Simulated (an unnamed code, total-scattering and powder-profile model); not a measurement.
## LiZnF3: G(r) from the structure

Space group Pm-3m (no. 221), a = 3.9640 Å.

| site | atom | x | y | z |
| --- | --- | --- | --- | --- |
| 1a | Zn | 0 | 0 | 0 |
| 3d | F | 1/2 | 0 | 0 |
| 1b | Li | 1/2 | 1/2 | 1/2 |

The structure is made up (other elements in a known structure type) and was relaxed with DFT (r2SCAN) in that symmetry; it need not be stable.

G(r) = 4πr[ρ(r) − ρ₀] is calculated in real space: each pair gives a Gaussian of variance (Ui + Uj)(1 − δ₂/r² + Qbroad²r²) and weight bi bj/⟨b⟩², damped by exp(−(Qdamp r)²/2) and cut at Qmax. Settings: X-ray weights (bi = Z), Uiso Zn 0.0093, F 0.0151, Li 0.0154 Å², Qmax 35 Å⁻¹, Qdamp 0.03 Å⁻¹, Qbroad 0.017 Å⁻¹, δ₂ 1 Å², r up to 8.0 Å.

Predict G(r) up to 8 Å.

| maximum (Å) | G (Å⁻²) | heaviest pairs near it |
| --- | --- | --- |
| 1.98 | 4.7 | Zn–F 1.982 Å, 6 per Zn on average |
| 2.79 | 0.3 | F–F 2.803 Å, 8 per F on average; F–Li 2.803 Å, 4 per F on average |
| 3.42 | -1.9 | Zn–Li 3.433 Å, 8 per Zn on average |
| 3.97 | 3.0 | Zn–Zn 3.964 Å, 6 per Zn on average; F–F 3.964 Å, 6 per F on average |

Weights bi bj/⟨b⟩² an atom pair: Zn–Zn 6.25, Zn–F 1.88, Zn–Li 0.62, F–F 0.56, F–Li 0.19, Li–Li 0.06.

Maxima of clear prominence from the shortest distance on, r in Å (G in Å⁻²): 1.98 (4.7), 2.79 (0.3), 3.42 (-1.9), 3.97 (3.0), 4.43 (6.3), 5.64 (5.0), 5.92 (4.8), 7.15 (1.3).

```text
 0.90  -0.91   1.05  -1.06   1.20  -1.21   1.35  -1.36
 1.50  -1.50   1.65  -1.34   1.80   0.89   1.95   4.55
 2.10   2.46   2.25  -1.32   2.40  -2.21   2.55  -1.63
 2.70  -0.15   2.85   0.14   3.00  -1.48   3.15  -2.58
 3.30  -2.24   3.45  -1.92   3.60  -2.53   3.75  -1.50
 3.90   2.33   4.05   2.08   4.20   0.74   4.35   4.98
 4.50   5.43   4.65   0.81   4.80  -0.96   4.95  -1.97
 5.10  -3.83   5.25  -4.55   5.40  -2.07   5.55   3.63
 5.70   4.66   5.85   4.39   6.00   4.10   6.15   0.07
 6.30  -2.48   6.45  -3.08   6.60  -2.95   6.75  -1.51
 6.90   0.27   7.05   0.94   7.20   1.20   7.35  -0.48
 7.50  -2.98   7.65  -5.18   7.80  -4.44   7.95  -0.44
```
(pairs of r in Å and G in Å⁻²)

Partial contributions at the maxima (each with its share of the baseline):

```
r (Å)  Zn-Zn  Zn-F  Zn-Li   F-F  F-Li  Li-Li
 2.00   -0.5   5.7   -0.1  -0.4  -0.1    0.0
 2.80   -0.7  -1.3   -0.1   1.8   0.7    0.0
 3.40   -0.9  -1.5    1.3  -0.7  -0.2    0.0
 3.95    4.6  -1.7   -0.2   0.4  -0.2    0.0
 4.45   -1.1   8.4   -0.2  -0.7  -0.1    0.0
 5.65    6.0  -1.0   -0.3   0.5  -0.3    0.0
 5.90   -0.7   6.5   -0.3  -0.6  -0.2    0.0
 7.15   -1.3   3.1   -0.3  -0.2   0.0    0.0
```

Run time: 11 s on 4 threads of AMD EPYC 7R13 (Zen 3), shared host (unnamed code, cell relaxation, r2SCAN, LiZnF3, 5 atoms, k-mesh 7×7×7, cutoff 500 eV).

[Logs are printed without paths, hosts, clocks, repeated set-up lines and the standing remarks that a program may print on its own settings, such as how far it seeks lower states.]

[A formula made up here can match a known compound.]
